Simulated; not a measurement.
# The stack of 2H-WSSe under Zr2CCl2 MXene, shifted by two thirds of the diagonal between two gates

Aim: screening and gap of the neutral stack of 2H-WSSe under Zr2CCl2 MXene, shifted by two thirds of the diagonal between oppositely charged gates.

Main program and level: unnamed code; plane-wave DFT, r2SCAN-D4, built-in PAW, in the first sound run; inputs show where later runs differ.

### Step 1. Set-up

The cell holds 8 atoms: 1 Se, 1 W, 1 S, 2 Cl, 2 Zr and 1 C. Cell: a = 3.269 Å, b = 3.269 Å, c = 56.588 Å, α = 90.0°, β = 90.0°, γ = 120.0°. Regions: layer 1: 2H-WSSe, 3 atoms (1 Se, 1 W and 1 S); layer 2: Zr2CCl2 MXene, 5 atoms (2 Cl, 2 Zr and 1 C). Vacuum lies along c.

### Step 2. Relaxing the slab

The starting cell is a guess, so the in-plane lattice and the atoms are relaxed first, with the slab cut off from its images along the normal.

input.yaml reads:

```yaml
crystal:
  lattice:
    - [3.2695, 0.0, 0.0]
    - [-1.63475, 2.8314700577, 0.0]
    - [0.0, 0.0, 56.5876513218]
  atoms:
    - { symbol: Se, position: [0.3333333333, 0.6666666667, 0.3870102308] }
    - { symbol: W, position: [0.0, 0.0, 0.4207759004] }
    - { symbol: S, position: [0.3333333333, 0.6666666667, 0.4507134014] }
    - { symbol: Cl, position: [0.0, 0.0, 0.5046120866] }
    - { symbol: Zr, position: [0.3333333333, 0.6666666667, 0.5358674478] }
    - { symbol: C, position: [0.6666666667, 0.3333333333, 0.5588009279] }
    - { symbol: Zr, position: [0.0, 0.0, 0.581734408] }
    - { symbol: Cl, position: [0.3333333333, 0.6666666667, 0.6129897692] }
  periodic: [true, true, false]
kpoints:
  mp_grid: { grid: [12, 12, 1] }
hamiltonian:
  xc: r2scan
  dispersion: d4
scf:
  occupations: { method: fermi_dirac, width: 0.05 }
  convergence: { dr2_threshold: 1.0e-09 }
relax:
  f_tol: 0.004
  max_steps: 90
  cell: {}
output:
  write_potential: true
  write_density: true
  volumetric_format: npy
```

Run with:

```bash
$ dft run input.yaml --threads 4 --pin off --max-ram 12288MiB --backend cpu --events-out ev --progress --plain --runs-dir out
```

Numbers of over 12 decimals in the logs are rounded to 6 here.

The log of the run:

```text
Warning: relax.cell: scf.convergence.dr2_threshold = 1e-9 eV is looser than the 1.54060341301e-10 eV advised for a relaxation that steers and ends on the stress (1e-10 eV for each atom of the cell: 8, times the square of relax.cell.stress_2d_tol = 0.05 N/m over 22.8 Å (the atoms' height at the walk's start and 5 Å past either face), 2.194e-2 GPa, over a crystal's default 0.05). What an SCF threshold leaves in a stress goes as its square root, and in the free energy as the threshold itself, and one threshold admits the most on a small cell: [figures from the program's tests cut] Set scf.convergence.dr2_threshold to 1.54060341301e-10 eV or tighter. [rest of the remark cut]
Engine: dft, aarch64-unknown-linux-gnu
Pseudopotentials: kind: paw
Pseudopotential: Se, paw, valence charge 16, recommended cutoff 500 eV (meta_gga), Se.paw
Pseudopotential: W, paw, valence charge 14, recommended cutoff 500 eV (meta_gga), W.paw
Pseudopotential: S, paw, valence charge 6, recommended cutoff 500 eV (meta_gga), S.paw
Pseudopotential: Cl, paw, valence charge 7, recommended cutoff 500 eV (meta_gga), Cl.paw
Pseudopotential: Zr, paw, valence charge 12, recommended cutoff 500 eV (meta_gga), Zr.paw
Pseudopotential: C, paw, valence charge 4, recommended cutoff 500 eV (meta_gga), C.paw
Functional definition: r2SCAN
  parameter k0 = 0.174
  parameter k1 = 0.065
  parameter a1 = 4.9479
  exchange = r2scan_x(k0 = k0, k1 = k1, a1 = a1)
  correlation = r2scan_c
Crystal: 8 atoms, lattice volume = 523.860 Å³
Basis set: ecut = 500 eV, 13113 PW (Γ), exchange–correlation on 96×96×1728 points (64 copies of the dense FFT grid, shifted against one another)
Bands: 47, of which v1, the nominal top of the filled ones, is band 39 counted from 1 (38 counted from 0)
Symmetry: 6 space group operations
Space group: P3m1 (ITA 156), of the structure as read, at distance tolerance 8.1e-5 Å
k-points: 19 of 144 (time reversal used)
Non-local potential: Se, projectors of the file, l = 0: 2, l = 1: 2, l = 2: 3, l = 3: 1
Non-local potential: W, projectors of the file, l = 0: 3, l = 1: 2, l = 2: 2, l = 3: 1
Non-local potential: S, projectors of the file, l = 0: 2, l = 1: 2, l = 2: 2
Non-local potential: Cl, projectors of the file, l = 0: 2, l = 1: 2, l = 2: 2
Non-local potential: Zr, projectors of the file, l = 0: 3, l = 1: 2, l = 2: 2, l = 3: 2
Non-local potential: C, projectors of the file, l = 0: 2, l = 1: 2, l = 2: 1
PAW form: soft (Blöchl's): semilocal exchange-correlation on the pseudo side does not see the compensation charge
PAW frozen core: Se, regenerated for the run's functional (the file was generated under x = pbe(κ = 0.804, μ = 0.219515), c = pbe(β = 0.066725))
PAW frozen core: W, regenerated for the run's functional (the file was generated under x = pbe(κ = 0.804, μ = 0.219515), c = pbe(β = 0.066725))
PAW frozen core: S, regenerated for the run's functional (the file was generated under x = pbe(κ = 0.804, μ = 0.219515), c = pbe(β = 0.066725))
PAW frozen core: Cl, regenerated for the run's functional (the file was generated under x = pbe(κ = 0.804, μ = 0.219515), c = pbe(β = 0.066725))
PAW frozen core: Zr, regenerated for the run's functional (the file was generated under x = pbe(κ = 0.804, μ = 0.219515), c = pbe(β = 0.066725))
PAW frozen core: C, regenerated for the run's functional (the file was generated under x = pbe(κ = 0.804, μ = 0.219515), c = pbe(β = 0.066725))
PAW one-centre angular grid: Se, 590 points (default); XC on 160 Gauss nodes
PAW one-centre angular grid: W, 590 points (default); XC on 160 Gauss nodes
PAW one-centre angular grid: S, 302 points (default); XC on 160 Gauss nodes
PAW one-centre angular grid: Cl, 302 points (default); XC on 160 Gauss nodes
PAW one-centre angular grid: Zr, 590 points (default); XC on 160 Gauss nodes
PAW one-centre angular grid: C, 302 points (default); XC on 239 of its mesh's 2573 points in the sphere
Initial density: superposition of atomic densities (neutral atoms: chi_scale 0, normalization atom), corrected by the library's trained network
Initial wavefunctions: pseudopotential atomic-orbital guess
Functional: x = r2scan, c = r2scan; τ floored in thin density (d = 2e-4 eV/Å³)
SCF iter   1: F=—  HF=-27600.444153 eV  |F-HF|=—  |Δ(HF+E_count)|=         —  Δρ=4.76e-3  dr2=4.48e-1  dr2_τ=2.22e-1  ethr=1.77e-3  ⟨swp⟩=12.8  Hψ=5499  notcnv=0  defer=3
preconditioner: auto → LDOS  [insulator: Δε(μ)=0.118 eV  Ē_g=8.977 eV  σ=0.050 eV  W_gap=0.52  n_scr=34 (ndim 8)  ℏωp=10.8 eV  f_vac=0.710  D(μ)=1.57/eV (n_scr^D=12)  ε∞_Penn≈2.4  β→1.0]
SCF iter   2: F=—  HF=-27602.412945 eV  |F-HF|=—  |Δ(HF+E_count)|=    1.97e0  Δρ=2.08e-2  dr2=2.48e1  dr2_τ=2.08e-1  ethr=5.74e-4  ⟨swp⟩=6.4  Hψ=2686  notcnv=0  defer=37  recentre
SCF iter   3: F=—  HF=-27600.604490 eV  |F-HF|=—  |Δ(HF+E_count)|=    1.81e0  Δρ=4.00e-3  dr2=3.77e-1  dr2_τ=1.39e-3  ethr=5.74e-4  ⟨swp⟩=5.7  Hψ=2729  notcnv=0  defer=25
SCF iter   4: F=—  HF=-27600.577470 eV  |F-HF|=—  |Δ(HF+E_count)|=   2.70e-2  Δρ=2.59e-3  dr2=8.61e-2  dr2_τ=6.83e-4  ethr=4.83e-4  ⟨swp⟩=2.7  Hψ=1424  notcnv=0  defer=25
SCF iter   5: F=—  HF=-27600.577405 eV  |F-HF|=—  |Δ(HF+E_count)|=   6.41e-5  Δρ=1.49e-3  dr2=2.98e-1  dr2_τ=1.77e-3  ethr=1.10e-4  ⟨swp⟩=3.3  Hψ=1710  notcnv=0  defer=25  recentre
SCF iter   6: F=—  HF=-27600.572678 eV  |F-HF|=—  |Δ(HF+E_count)|=   4.73e-3  Δρ=1.10e-3  dr2=2.21e-2  dr2_τ=6.85e-4  ethr=1.10e-4  ⟨swp⟩=2.3  Hψ=1053  notcnv=0  defer=20
SCF iter   7: F=—  HF=-27600.574616 eV  |F-HF|=—  |Δ(HF+E_count)|=   1.94e-3  Δρ=6.91e-4  dr2=6.16e-2  dr2_τ=1.47e-4  ethr=2.83e-5  ⟨swp⟩=1.3  Hψ=945  notcnv=0  defer=20  recentre
SCF iter   8: F=—  HF=-27600.575213 eV  |F-HF|=—  |Δ(HF+E_count)|=   5.97e-4  Δρ=4.70e-4  dr2=7.02e-2  dr2_τ=1.06e-4  ethr=2.83e-5  ⟨swp⟩=1.2  Hψ=889  notcnv=0  defer=20
SCF iter   9: F=—  HF=-27600.574246 eV  |F-HF|=—  |Δ(HF+E_count)|=   9.67e-4  Δρ=2.28e-4  dr2=4.99e-3  dr2_τ=1.74e-5  ethr=2.83e-5  ⟨swp⟩=1.3  Hψ=904  notcnv=0  defer=20
SCF iter  10: F=—  HF=-27600.574228 eV  |F-HF|=—  |Δ(HF+E_count)|=   1.77e-5  Δρ=1.03e-4  dr2=4.06e-4  dr2_τ=7.68e-6  ethr=6.39e-6  ⟨swp⟩=2.5  Hψ=1295  notcnv=0  defer=18
SCF iter  11: F=—  HF=-27600.574253 eV  |F-HF|=—  |Δ(HF+E_count)|=   2.46e-5  Δρ=6.20e-5  dr2=4.52e-4  dr2_τ=2.92e-6  ethr=5.20e-7  ⟨swp⟩=2.5  Hψ=1458  notcnv=0  defer=18
SCF iter  12: F=—  HF=-27600.574252 eV  |F-HF|=—  |Δ(HF+E_count)|=   5.22e-7  Δρ=2.65e-5  dr2=1.69e-4  dr2_τ=5.08e-7  ethr=5.20e-7  ⟨swp⟩=1.5  Hψ=942  notcnv=0  defer=18
[...]
relax step   5: F+E_penalty+E_count = -27601.48080435 eV  Δ(F+E_penalty+E_count) = -3.027e-3 eV  max|allowed force component| = 2.329e-2 eV/Å  Δτ_max = 0.0227 Å  P = -0.026 N/m  Ω = 551.727 Å³  energy of the carried Pulay correction = -2.228e-3 eV  fix = [c, alpha, beta]  reactions: c -0.000 N/m  (11 SCF iters, accepted)
[...]
relax step   6: F+E_penalty+E_count = -27601.48083304 eV  Δ(F+E_penalty+E_count) = -2.868e-5 eV  max|allowed force component| = 7.909e-3 eV/Å  Δτ_max = 0.0102 Å  P = +0.002 N/m  Ω = 551.749 Å³  energy of the carried Pulay correction = -2.230e-3 eV  fix = [c, alpha, beta]  reactions: c +0.000 N/m  (9 SCF iters, accepted)
[...]
relax step   7: F+E_penalty+E_count = -27601.48083992 eV  Δ(F+E_penalty+E_count) = -6.887e-6 eV  max|allowed force component| = 2.060e-3 eV/Å  Δτ_max = 0.0032 Å  P = -0.001 N/m  Ω = 551.727 Å³  energy of the carried Pulay correction = -2.228e-3 eV  fix = [c, alpha, beta]  reactions: c -0.000 N/m  (8 SCF iters, accepted)
Basis set: ecut = 500 eV, 13911 PW (Γ), exchange–correlation on 100×100×1728 points (64 copies of the dense FFT grid, shifted against one another)
Initial wavefunctions: pseudopotential atomic-orbital guess (no wavefunctions were taken with the density)
iter 1 solved again at ethr=7.52e-8 eV; its pass at ethr=3.10e-3 eV (dr2=5.86e-5 eV) is discarded
SCF iter   1: F=—  HF=-27601.482264 eV  |F-HF|=—  |Δ(HF+E_count)|=         —  Δρ=8.42e-5  dr2=2.63e-6  dr2_τ=2.36e-5  ethr=7.52e-8  ⟨swp⟩=6.7  Hψ=10063  notcnv=0
preconditioner: auto → LDOS  [metal: Δε(μ)=0.108 eV  Ē_g=9.066 eV  σ=0.050 eV  W_gap=0.41  n_scr=34 (ndim 8)  ℏωp=10.5 eV  f_vac=0.719  D(μ)=1.06/eV (n_scr^D=10)  β→1.0]
SCF iter   2: F=—  HF=-27601.483188 eV  |F-HF|=—  |Δ(HF+E_count)|=   9.25e-4  Δρ=4.08e-6  dr2=1.14e-7  dr2_τ=1.44e-8  ethr=3.38e-9  ⟨swp⟩=4.1  Hψ=2426  notcnv=0
SCF iter   3: F=—  HF=-27601.483189 eV  |F-HF|=—  |Δ(HF+E_count)|=   5.65e-7  Δρ=3.19e-6  dr2=3.81e-7  dr2_τ=4.98e-9  ethr=1.46e-10  ⟨swp⟩=4.8  Hψ=2746  notcnv=0
SCF iter   4: F=—  HF=-27601.483189 eV  |F-HF|=—  |Δ(HF+E_count)|=   1.52e-9  Δρ=2.54e-6  dr2=4.94e-7  dr2_τ=2.63e-9  ethr=1.46e-10  ⟨swp⟩=3.3  Hψ=1614  notcnv=0
SCF iter   5: F=—  HF=-27601.483189 eV  |F-HF|=—  |Δ(HF+E_count)|=   4.33e-8  Δρ=1.14e-6  dr2=4.24e-8  dr2_τ=7.73e-10  ethr=1.46e-10  ⟨swp⟩=3.0  Hψ=1390  notcnv=0
SCF iter   6: F=—  HF=-27601.483189 eV  |F-HF|=—  |Δ(HF+E_count)|=   4.84e-9  Δρ=3.46e-7  dr2=4.62e-9  dr2_τ=1.63e-10  ethr=5.44e-11  ⟨swp⟩=3.0  Hψ=1470  notcnv=0
SCF iter   7: F=-27601.483189 eV  HF=-27601.483189 eV  |F-HF|=1.55e-9  |Δ(HF+E_count)|=  2.40e-10  Δρ=1.03e-7  dr2=1.37e-10  dr2_τ=6.10e-12  ethr=1.28e-12  ⟨swp⟩=14.2  Hψ=8462  notcnv=0
SCF 8 converged in 7 iterations: F = -27601.483189 eV  dr2 = 1.37e-10
relax step   8: F+E_penalty+E_count = -27601.48318902 eV  Δ(F+E_penalty+E_count) = -2.349e-3 eV  max|allowed force component| = 2.048e-3 eV/Å  Δτ_max = 0.0000 Å  P = +0.008 N/m  Ω = 551.727 Å³  fix = [c, alpha, beta]  reactions: c +0.000 N/m  stress off target by 7.61e-3 N/m on what of the cell is left free  SCF on the basis re-selected at this cell (its energy is not comparable with the rows above)  (7 SCF iters)
basis re-selected at this cell: Δ(F+E_penalty+E_count) = -2.349e-3 eV, ΔP = +0.009 N/m vs the last step (what re-selecting the basis moved, of the pressure what is left beyond the Pulay correction that the steps carried, after the strain that the cell walked since its last selection, with what the two solves' SCF thresholds leave and, on support functions, any second-order correction that the steps lacked; it is no measure of the basis error at this ecutwfc). The dense FFT grid was sized anew with the basis: this SCF ran on 25×25×432 points, the steps before it on 24×24×432, so part of this shift can come from that change (see relax.cell in the input reference). [rest of the remark cut]
WARN: The output density's exchange-correlation potential varies sharply where the density is thin. Do not read a vacuum level from v_tot or v_xc, or from such a field of the output density. On a cell that repeats whose density bears no net charge and no dipole along the vacuum's axis use v_es (v_loc + v_h of the components); under efield.dipole_correction with no amplitude use v_es + v_field, which holds any externa [...]
SCF converged after 7 iterations
Free energy (F): -27601.483189 eV
Harris-Foulkes:  -27601.483189 eV  (|F-HF|=1.55e-9)
Internal energy: -27601.473929 eV  (E = F + TS)
E sigma→0 (E₀):  -27601.478559 eV
Entropy (-TS):   -0.009260 eV (-1.157 meV/atom)
Fermi energy:    -4.176749 eV
--- Per-component energies (eV) ---
  E_band       = -2079.207370
  E_kinetic    = 1758.359194
  E_local      = -518519.209313  (includes V_loc(G=0)·N_el)
  E_nonlocal   = -325.658131
  E_hartree    = 258126.617481
  E_xc         = -1010.048896
  E_vxc        = -1221.873025  (∫ρ·V_xc dr)
  E_paw        = -18502.486877  (= ΣΔE_a)
  E_vpaw       = -89.236302  (= ΣTr[D̂ρ^β])
  E_aug_tail   = -0.000163  (compensation charges beyond the density's cutoff)
  E_vtau       = 65.177710  (kinetic-family band-sum trace: ∫τ·v_τ [+ j·A + Jᵃ·Aᵃ] dr)
  E_ewald      = 250874.799037
  E_disp       = -0.756704  (pairwise vdW)
  E_core_change = -3.089556  (= ΣΔE_core)
  E_smearing   = -0.009260  (= −TS)
  E_closure    = 0.000000  (closes the sum)
  Σ components = -27601.483189   (vs F -27601.483189, Δ=0.00e0)
--- Forces (eV/Å), atoms counted from 1 ---
  atom   1  Se     0.00000000     0.00000000     0.00053435
  atom   2  W      0.00000000     0.00000000    -0.00015766
  atom   3  S      0.00000000     0.00000000    -0.00040230
  atom   4  Cl     0.00000000     0.00000000     0.00019115
  atom   5  Zr     0.00000000     0.00000000    -0.00130519
  atom   6  C      0.00000000     0.00000000     0.00204868
  atom   7  Zr     0.00000000     0.00000000    -0.00112455
  atom   8  Cl     0.00000000     0.00000000     0.00021898
  max |Σ_I F_I| component: 3.47e-6 eV/Å
--- 2D stress c σ (N/m, compression-positive) ---
        0.007607      -0.000000       0.000000
       -0.000000       0.007607      -0.000000
        0.000000      -0.000000       0.000000
  P = ½ c Tr σ = 0.0076 N/m
--- Band table (eV; the first three rows and the last of 19) ---
  k-point 0: bands = [... 35 lower, -7.1029, -7.1029, -5.1397, -4.0245, -4.0245, -3.8220, -2.6584, -2.6584, ... 4 higher]
  k-point 1: bands = [... 35 lower, -7.1784, -6.9202, -5.2508, -4.2794, -3.8672, -3.7333, -2.7859, -2.5861, ... 4 higher]
  k-point 2: bands = [... 35 lower, -7.3074, -6.8677, -5.6209, -4.8839, -3.4879, -3.4351, -3.0593, -2.7607, ... 4 higher]
  k-point 18: bands = [... 35 lower, -7.6764, -7.5557, -5.5785, -4.1717, -3.5865, -3.0728, -3.0617, -2.0217, ... 4 higher]
  the weakly bound empty levels are not read free of the cell's end (no_gap_told)
--- Relaxed structure (7 steps of the walk, 7 accepted, 1 SCFs on fresh bases) ---
  F+E_penalty+E_count = -27601.48318902 eV   max|allowed force component| = 2.048e-3 eV/Å   (the final SCF, on the basis selected at the relaxed cell)
  cell:  # Å, volume = 551.7268 Å³
    - [3.355335, 6.353066813173895e-18, 0]
    - [-1.677668, 2.905805, 0]
    - [0, 0, 56.5876513218]
  atoms:
    - { symbol: Se, position: [0.333333, 0.666667, 0.392766] }
    - { symbol: W, position: [-8.326672684688673e-17, 1.7636355338020487e-17, 0.422024] }
    - { symbol: S, position: [0.333333, 0.666667, 0.448297] }
    - { symbol: Cl, position: [-8.326672684688673e-17, 1.7636355338020475e-17, 0.504494] }
    - { symbol: Zr, position: [0.333333, 0.666667, 0.536396] }
    - { symbol: C, position: [0.666667, 0.333333, 0.557870] }
    - { symbol: Zr, position: [-8.326672684688673e-17, 1.7636355338020475e-17, 0.579308] }
    - { symbol: Cl, position: [0.333333, 0.666667, 0.611350] }
```

Run time: 5.4 min. Hardware: 4 threads of Arm Neoverse V1, shared host; peak memory 2.2 GiB.

Step by step:

```
step  energy less that of the first step (eV)  largest force component (eV/Å)  volume (Å³)
   1                                   0.0000                          3.0658       523.86
   2                                  -0.7831                          0.7331       528.61
   3                                  -0.8697                          0.3059       561.76
   4                                  -0.9033                          0.2527       552.09
   5                                  -0.9063                          0.0233       551.73
   6                                  -0.9063                          0.0079       551.75
   7                                  -0.9063                          0.0021       551.73
  8*                                  -0.9087                          0.0020       551.73
```

Relaxation steps marked * repeat the geometry before them on a plane-wave basis chosen anew for their cell, so energy and pressure can jump there.

Forces are held to the 6 operations that the run works with; a distortion that breaks them can't arise in this run.

```
cell as run  before  after  change
      a (Å)   3.269  3.355  +2.6 %
      b (Å)   3.269  3.355  +2.6 %
```

The atoms that moved most (Å, along periodic axes as changes of fractional coordinates times the final cell, across vacuum about the mean position):

```
atom     dx     dy      dz  length
 Se1  0.000  0.000   0.326   0.326
 Zr7  0.000  0.000  -0.137   0.137
  S3  0.000  0.000  -0.137   0.137
 Cl8  0.000  0.000  -0.093   0.093
  W2  0.000  0.000   0.071   0.071
  C6  0.000  0.000  -0.053   0.053
 Zr5  0.000  0.000   0.030   0.030
 Cl4  0.000  0.000  -0.007   0.007
```

This step gave:

* energy at zero smearing: -27601.4786 eV

The lattice constant a goes from 3.269 to 3.355 Å.

[end of part 1 of 3]

[Logs are printed without paths, hosts, clocks, repeated set-up lines and the standing remarks that a program may print on its own settings, such as how far it seeks lower states.]

[Hosts, paths, dates, database ids (printed as entryN), source tags and the programs' standing remarks are cut or masked in the printed files.]

[Maps of the electrostatic potential energy from the program leave out the sawtooth potential of an applied field or a dipole correction, so their vacuum need not be flat; planar profiles and work functions include it.]
